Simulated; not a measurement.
# Stack of H-SiSi-H chair under honeycomb SnS, unshifted in a perpendicular field

Aim: how the stack of H-SiSi-H chair under honeycomb SnS, unshifted screens a field along its normal, and what the field does to its bands. A positive field points along +c.

Method: plane-wave DFT, PBEsol-D3(BJ), built-in PAW.

This is a report of a sequence of runs, with most program output left out.

## Step 1: The starting structure

The cell holds 6 atoms: 2 H, 2 Si, 1 S and 1 Sn. Its edges and angles: a = 3.707 Å, b = 3.706 Å, c = 25.690 Å, α = 90.0°, β = 90.0°, γ = 120.0°. Regions: layer 1: H-SiSi-H chair, 4 atoms (2 H and 2 Si); layer 2: honeycomb SnS, 2 atoms (1 S and 1 Sn). Vacuum lies along c.

## Step 2: Relaxing the slab

The starting cell is a guess, so the in-plane lattice and the atoms are relaxed first, with the slab cut off from its images along the normal. The program lengthens the vector along the normal by itself, so c and the volume that it reports differ from the typed ones.

Contents of input.yaml:

```yaml
crystal:
  lattice:
    - [3.7065, 0.0, 0.0]
    - [-1.85325, 3.2099231591, 0.0]
    - [0.0, 0.0, 25.69]
  atoms:
    - { symbol: H, position: [0.6666666667, 0.3333333333, 0.350330868] }
    - { symbol: Si, position: [0.6666666667, 0.3333333333, 0.4056052939] }
    - { symbol: Si, position: [0.3333333333, 0.6666666667, 0.4344102764] }
    - { symbol: H, position: [0.3333333333, 0.6666666667, 0.4896847022] }
    - { symbol: S, position: [0.6666666667, 0.3333333333, 0.59283768] }
    - { symbol: Sn, position: [0.3333333333, 0.6666666667, 0.649669132] }
  periodic: [true, true, false]
kpoints:
  mp_grid: { grid: [12, 12, 1] }
hamiltonian:
  xc: pbesol
  dispersion: d3bj
scf:
  occupations: { method: fermi_dirac, width: 0.05 }
  convergence: { dr2_threshold: 1.0e-09 }
relax:
  f_tol: 0.004
  max_steps: 90
  cell: {}
output:
  write_potential: true
  write_density: true
  volumetric_format: npy
```

On the command line:

```bash
dft run input.yaml --threads 2 --pin off --max-ram 3072MiB --backend cpu --events-out ev --progress --plain --runs-dir out
```

Wall time 7.3 min (2 threads of AMD EPYC 7R43, shared host); peak memory 0.78 GiB; 4.2 min of CPU time.

The steps of the relaxation:

```
step  energy less that of the first step (eV)  largest force component (eV/Å)  volume (Å³)
   1                                   0.0000                          1.6734       466.15
   2                                  -0.1758                          0.5819       474.36
   3                                  -0.2178                          0.2020       481.51
   4                                  -0.2186                          0.1465       485.93
   5                                  -0.2223                          0.0693       486.50
   6                                  -0.2229                          0.0286       485.43
   7                                  -0.2230                          0.0014       486.06
  8*                                  -0.2250                          0.0009       486.06
```

Relaxation steps marked * repeat the geometry before them on a plane-wave basis chosen anew for their cell, so energy and pressure can jump there.

The run keeps the 6 symmetry operations that it works with, so distortions that break them were not tested.

```
cell as run  before  after  change
      a (Å)   3.707  3.785  +2.1 %
      b (Å)   3.706  3.785  +2.1 %
```

The atoms that moved most (Å, along periodic axes as changes of fractional coordinates times the final cell, across vacuum about the mean position):

```
atom     dx     dy      dz  length
 Sn6  0.000  0.000  -0.455   0.455
  S5  0.000  0.000  -0.418   0.418
  H4  0.000  0.000   0.307   0.307
 Si3  0.000  0.000   0.224   0.224
 Si2  0.000  0.000   0.213   0.213
  H1  0.000  0.000   0.129   0.129
```

The relaxed structure:

```xyz
6
Lattice="3.7848 0.0000 0.0000 -1.8924 3.2778 0.0000 0.0000 0.0000 39.1800" Properties=species:S:1:pos:R:3
H     1.8924    1.0926    9.1291
Si    1.8924    1.0926   10.6331
Si    0.0000    2.1852   11.3843
H     0.0000    2.1852   12.8866
S     1.8924    1.0926   14.8122
Sn    0.0000    2.1852   16.2346
```

The lattice constant a goes from 3.707 to 3.785 Å.

## Step 3: Single point, field 0

A sawtooth potential applies the field, turning back in the middle of the vacuum. With the dipole correction the typed value is the field outside the slab. The induced dipole is small, so the SCF threshold is tight.

The cell differs from the one that the last finished run ended in (c 39.180 → 25.106 Å).

Contents of input.yaml:

```yaml
crystal:
  lattice:
    - [3.7848440044, 0.0, 0.0]
    - [-1.8924220022, 3.2777710572, 0.0]
    - [0.0, 0.0, 25.1055486443]
  atoms:
    - { symbol: H, position: [0.6666666667, 0.3333333333, 0.3584864895] }
    - { symbol: Si, position: [0.6666666667, 0.3333333333, 0.418394931] }
    - { symbol: Si, position: [0.3333333333, 0.6666666667, 0.4483159702] }
    - { symbol: H, position: [0.3333333333, 0.6666666667, 0.5081571902] }
    - { symbol: S, position: [0.6666666667, 0.3333333333, 0.5848560333] }
    - { symbol: Sn, position: [0.3333333333, 0.6666666667, 0.6415135105] }
kpoints:
  mp_grid: { grid: [18, 18, 1] }
  band_path:
    path: [[0, 0, 0], [0.5, 0, 0], [0.33333333, 0.33333333, 0], [0, 0, 0]]
    npoints: 16
hamiltonian:
  xc: pbesol
  dispersion: d3bj
scf:
  occupations: { method: fermi_dirac, width: 0.05 }
  convergence: { dr2_threshold: 1.0e-10 }
efield:
  axis: 3
  dipole_correction: true
  ramp_position: 0.97
  ramp_width: 0.06
  amplitude: 0
output:
  dos: { projected: true, e_range: [-6, 5] }
  bader: true
  write_potential: true
  write_density: true
  volumetric_format: npy
  elf: true
```

It took 7.4 min on 2 threads; peak memory 0.66 GiB.

This step gave:

```
dipole along the normal            : 0.06407 e·Å
gap along the path                 : 0.6320 eV
smallest direct gap along the path : 0.9404 eV
step between the vacuum levels     : -0.9346 eV
ionisation energy, upper face      : 3.997 eV
electron affinity, upper face      : 3.365 eV
ionisation energy, lower face      : 4.932 eV
gap, the smaller of path and mesh  : 0.6320 eV
```

Running mean over a fixed 2.7 Å (it still follows the layers) of the planar mean; the ramp of the sawtooth is left out. The electron's electrostatic potential energy less the Fermi level by z:

```
z (Å)  electron's electrostatic potential energy less the Fermi level (eV)
  3.5                                                                 4.65
  4.0                                                                 4.65
  4.5                                                                 4.65
  5.0                                                                 4.65
  5.5                                                                 4.65
  6.0                                                                 4.65
  6.5                                                                 4.64
  7.0                                                                 4.60
  7.5                                                                 4.42
  8.0                                                                 3.97
  8.5                                                                 3.36
  9.0                                                                 1.58
  9.5                                                                -1.25
 10.0                                                                -4.14
 10.5                                                                -5.78
 11.0                                                                -6.09
 11.5                                                                -5.18
 12.0                                                                -2.87
 12.5                                                              -0.0571
 13.0                                                                 1.33
 13.5                                                                0.558
 14.0                                                                -1.10
 14.5                                                                -2.59
 15.0                                                                -3.74
 15.5                                                                -4.53
 16.0                                                                -3.78
 16.5                                                                -2.09
 17.0                                                               -0.329
 17.5                                                                0.936
 18.0                                                                 2.22
 18.5                                                                 3.25
 19.0                                                                 3.59
 19.5                                                                 3.68
 20.0                                                                 3.71
 20.5                                                                 3.71
 21.0                                                                 3.71
 21.5                                                                 3.72
 22.0                                                                 3.72
```

The density of states has structure finer than the step of the table below, so its rows give means over 0.25 eV, whole bins alone (the curve runs from -6 to 2.35 eV). Peaks (eV: height): -4.760: 9.26, -3.990: 4.75, -3.740: 10.6, -3.350: 8.52, -2.910: 6.08, -2.110: 7.39, 2.240: 8.44.

Density of states against energy, zero at the Fermi level of the run, which the smearing sets inside the gap; means over each step:

```
energy (eV)  density of states (states/eV a cell)
      -5.50                                     0
      -5.25                                 0.356
      -5.00                                 0.659
      -4.75                                  4.23
      -4.50                                  1.53
      -4.25                                  2.71
      -4.00                                  2.66
      -3.75                                  4.64
      -3.50                                  4.45
      -3.25                                  4.87
      -3.00                                  4.61
      -2.75                                  2.31
      -2.50                                  1.28
      -2.25                                  3.02
      -2.00                                  4.41
      -1.75                                  3.15
      -1.50                                  1.13
      -1.25                                 0.704
      -1.00                                 0.547
      -0.75                                 0.457
      -0.50                                 0.381
      -0.25                                0.0945
       0.00                                     0
       0.25                                0.0859
       0.50                                  1.51
       0.75                                  2.72
       1.00                                  1.67
       1.25                                  1.70
       1.50                                 0.346
       1.75                                 0.274
       2.00                                 0.862
```

Projected DOS per atom over height of the atomic layer and energy from the Fermi level. Layers: H Si Si H S Sn from below.

Ten even steps from '_' (0.00 states/eV) to '@' (1.66 states/eV), each cell a mean:
```
__::::__..--
____________
________..--
________--**
________==%%
__________..
____________
__....______
__....______
__....______
__::--__==::
__----__%%%%
__::::__::::
..----..++..
--**++--++..
::**++..@@--
..==--__++::
__....__##::
__....__@@==
________::..
____________
____________
```
Columns: height of the atomic layer (Å) from 9 to 16.1 (not evenly spaced); rows upwards: energy from the Fermi level (eV) from -5.96 to 2.32.

The electronic bands at the labelled points (eV, zero at the Fermi level of the run, which the smearing sets inside the gap):

```
  point  band 12  band 13  band 14  band 15  band 16  band 17  band 18  band 19
      Γ    -2.55    -1.65    -0.28    -0.28     0.66     2.17     3.31     3.31
halfway    -3.13    -2.88    -1.78    -1.23     0.96     2.20     2.61     3.60
      M    -3.59    -3.36    -2.36    -1.83     0.35     1.73     2.32     3.13
halfway    -3.73    -3.41    -2.94    -2.20     0.73     2.42     2.87     3.46
      K    -3.98    -3.71    -3.38    -2.10     0.57     2.24     3.33     3.65
halfway    -3.35    -2.97    -2.02    -1.82     1.34     2.77     2.87     3.40
      Γ    -2.55    -1.65    -0.28    -0.28     0.66     2.17     3.31     3.31
```

Valence density in the ca plane at fractional y = 0.333, with atoms of H and Si and S within 0.2 Å of it. It is the smooth field of the valence electrons, not physical close to the nuclei.

Values in units of 1e-1 e/Å³, 6 rows by 16 columns, each cell a mean:
```
0.1 1.2 2.5 4.0 1.6 0.4 2.4 7.0 3.0 0.8 0.2 0.0 0.0 0.0 0.0 0.0
0.2 6.6 5.7 2.2 1.6 0.4 5.9 8.1 4.8 0.5 0.1 0.0 0.0 0.0 0.0 0.0
0.2 4.5 4.7 3.0 1.6 0.4 5.0 9.2 4.4 0.6 0.1 0.0 0.0 0.0 0.0 0.0
0.1 0.6 1.8 3.7 1.6 0.4 1.5 4.6 2.6 1.1 0.2 0.0 0.0 0.0 0.0 0.0
0.0 0.1 0.7 2.4 1.6 0.6 0.4 1.1 2.5 2.0 0.3 0.0 0.0 0.0 0.0 0.0
0.0 0.2 0.8 2.6 1.6 0.5 0.5 1.5 2.4 1.7 0.3 0.0 0.0 0.0 0.0 0.0
```
Columns run along c (16.0 Å, from fractional 0.29 to 0.93 of the cell), rows up along a (3.8 Å). Atoms in or near the plane, at fractional coordinates: H at (0.36, 0.67), Si at (0.42, 0.67), S at (0.58, 0.67).

Electrostatic potential energy in the ca plane at fractional y = 0.333, with atoms of H and Si and S within 0.2 Å of it. With pseudopotentials it is smooth inside the atoms' cores, unlike the true potential.

Values in eV, 6 rows by 16 columns, each cell a mean:
```
  4   4   4   4   4   4   3   1 -11  -9   2   3  -7 -11  -1   1
  4   4   4   4   4   4   2 -18 -32 -28   1   3 -25 -30   0   2
  4   4   4   4   4   4   2 -10 -28 -24   1   3 -22 -27   0   2
  4   4   4   4   4   4   4   2  -5  -5   2   3  -2  -5  -3   1
  4   4   4   4   4   4   4   3   1  -3   0   3   3  -2  -9  -1
  4   4   4   4   4   4   4   3   1  -2   1   3   2  -1  -7   0
```
Columns run along c (16.0 Å, from fractional 0.07 to 0.71 of the cell; values clipped at the 3rd and 97th percentile), rows up along a (3.8 Å). Atoms in or near the plane, at fractional coordinates: H at (0.36, 0.67), Si at (0.42, 0.67), S at (0.58, 0.67).

ELF in the ca plane at fractional y = 0.333, with atoms of H and Si and S within 0.2 Å of it. It is the smooth field of the valence electrons, not physical close to the nuclei.

Ten even steps from '0' (0.00 × 1e-1) to '9' (9.99 × 1e-1), each cell a mean:
```
35788645788741000478876422332100000000000000
79999985467641003788777521100000000000000000
99999995233531005895147631000000000000000000
99999995233431005895147631000000000000000000
79999985356641003788677531100000000000000000
36888755688741001478876422222100000000000000
01233224688642210135553223454310000000000000
00000012566533430001122234566531000000000000
00000002466433430000112234566531000000000000
00122124688632210024543223555310000000000000
```
Columns run along c (16.0 Å, from fractional 0.29 to 0.93 of the cell), rows up along a (3.8 Å). Atoms in or near the plane, at fractional coordinates: H at (0.36, 0.67), Si at (0.42, 0.67), S at (0.58, 0.67).

The gap is 0.63 eV, with the valence edge 4.00 eV and the conduction edge 3.37 eV under the upper vacuum level.

## Step 4: Atoms held, field 0.1 V/Å

input.yaml, as its differences from that of step 3:

```diff
@@ -28,6 +28,4 @@
   ramp_width: 0.06
-  amplitude: 0
+  amplitude: 0.1
 output:
-  dos: { projected: true, e_range: [-6, 5] }
-  bader: true
   write_potential: true
@@ -35,2 +33 @@
   volumetric_format: npy
-  elf: true
```

It took 68 s on 2 threads; peak memory 0.65 GiB.

The dipole is 0.116 e·Å, 0.0523 e·Å from its value without field, and the gap 0.734 eV.

## Step 5: Single point, field -0.1 V/Å

input.yaml, as its differences from that of step 4:

```diff
@@ -28,3 +28,3 @@
   ramp_width: 0.06
-  amplitude: 0.1
+  amplitude: -0.1
 output:
```

Run time: 71 s. Hardware: 2 threads; peak memory 0.65 GiB.

The dipole is 0.0116 e·Å, -0.0525 e·Å from its value without field, and the gap 0.532 eV.

## Step 6: Atoms held, field 0.5 V/Å

input.yaml, as its differences from that of step 5:

```diff
@@ -28,3 +28,3 @@
   ramp_width: 0.06
-  amplitude: -0.1
+  amplitude: 0.5
 output:
```

Wall time 63 s (2 threads); peak memory 0.64 GiB; 74 s of CPU time.

The dipole is 0.324 e·Å, 0.260 e·Å from its value without field, and the gap 1.141 eV.

## Step 7: Single point, field -0.3 V/Å

input.yaml, as its differences from that of step 6:

```diff
@@ -28,4 +28,6 @@
   ramp_width: 0.06
-  amplitude: 0.5
+  amplitude: -0.3
 output:
+  dos: { projected: true, e_range: [-6, 5] }
+  bader: true
   write_potential: true
@@ -33 +35,2 @@
   volumetric_format: npy
+  elf: true
```

The job ended after 2.9 min (2 threads; peak memory 0.65 GiB; 3.4 min of CPU time).

The dipole is -0.0947 e·Å, -0.159 e·Å from its value without field, and the gap 0.345 eV.

## Step 8: Response, atoms held

This step: plane-wave DFT, PBEsol-D3(BJ), built-in PAW; response to a field along the normal, atoms held.

The dipoles give the slope, and the difference of two potentials shows where the field is screened.

Numbers from this step:

```yaml
equivalent_conductor_thickness_p_eps_0ae: 7.639 Å
distance_between_the_outer_atoms: 7.106 Å
```

Table of dipole of the cell by applied field:

```
applied field (V/Å)  dipole of the cell (e·Å)
             -0.300                   -0.0947
             -0.100                    0.0116
              0.000                    0.0641
              0.100                     0.116
              0.500                     0.324
```

Local field over the applied field, running mean. From the potentials at -0.1 and 0.1 V/Å; running mean over 2.5 Å. Table of local field over applied field by z:

```
z (Å)  local field over applied field
    5                           1.000
    6                           0.996
    7                           0.964
    8                           0.790
    9                           0.504
   10                           0.196
   11                           0.129
   12                           0.216
   13                           0.340
   14                           0.260
   15                          0.0977
   16                          0.0710
   17                           0.292
   18                           0.629
   19                           0.897
   20                           0.982
   21                           0.997
```

Electrons, planar mean, per unit field. Induced electron density against z:

z (Å), induced electron density (e/Å³ per V/Å) and a bar from the least value:
```
      4.5    0.00000 ################
      5.0    0.00000 ################
      5.5    0.00000 ################
      6.0    0.00001 ################
      6.5    0.00005 ################
      7.0    0.00016 #################
      7.5    0.00048 ##################
      8.0    0.00132 #######################
      8.5    0.00277 ##############################
      9.0    0.00284 ##############################
      9.5    0.00042 ##################
     10.0    0.00113 ######################
     10.5    0.00242 ############################
     11.0   -0.00088 ############
     11.5   -0.00226 #####
     12.0   -0.00028 ###############
     12.5   -0.00094 ###########
     13.0   -0.00144 #########
     13.5    0.00094 #####################
     14.0    0.00230 ###########################
     14.5    0.00137 #######################
     15.0    0.00059 ###################
     15.5   -0.00007 ################
     16.0   -0.00058 #############
     16.5   -0.00039 ##############
     17.0   -0.00216 #####
     17.5   -0.00327 
     18.0   -0.00240 ####
     18.5   -0.00124 ##########
     19.0   -0.00054 #############
     19.5   -0.00022 ###############
     20.0   -0.00009 ################
     20.5   -0.00003 ################
     21.0   -0.00001 ################
```

The smaller of the gaps on the path and on the k-mesh, counted as 0 under 0.03 eV. Table of gap by applied field:

```
applied field (V/Å)  gap (eV)
             -0.300     0.345
             -0.100     0.532
              0.000     0.632
              0.100     0.734
              0.500      1.14
```

By hand: between -0.1 and 0.1 V/Å the dipole changes by 0.1047 e·Å, a slope of 0.5237 e·Å²/V. A perfect conductor of thickness t has p = ε₀AEt, so t = 180.95 × 0.5237 / 12.406 = 7.64 Å (e/ε₀ = 180.95 V·Å, A in Å²).

The induced dipole is that of a conductor 7.64 Å thick.

(Continued in part 2 of 2.)

[Logs are printed without paths, hosts, clocks, repeated set-up lines and the standing remarks that a program may print on its own settings, such as how far it seeks lower states.]

[Hosts, paths, dates, database ids (printed as entryN), source tags and the programs' standing remarks are cut or masked in the printed files.]

[Maps of the electrostatic potential energy from the program leave out the sawtooth potential of an applied field or a dipole correction, so their vacuum need not be flat; planar profiles and work functions include it.]

[The density of states shown here was stored with 400 of the rows of the run's finer table, so its peaks can read low, often by over a quarter, or be missed, and its means over a window can be off by a tenth or more.]
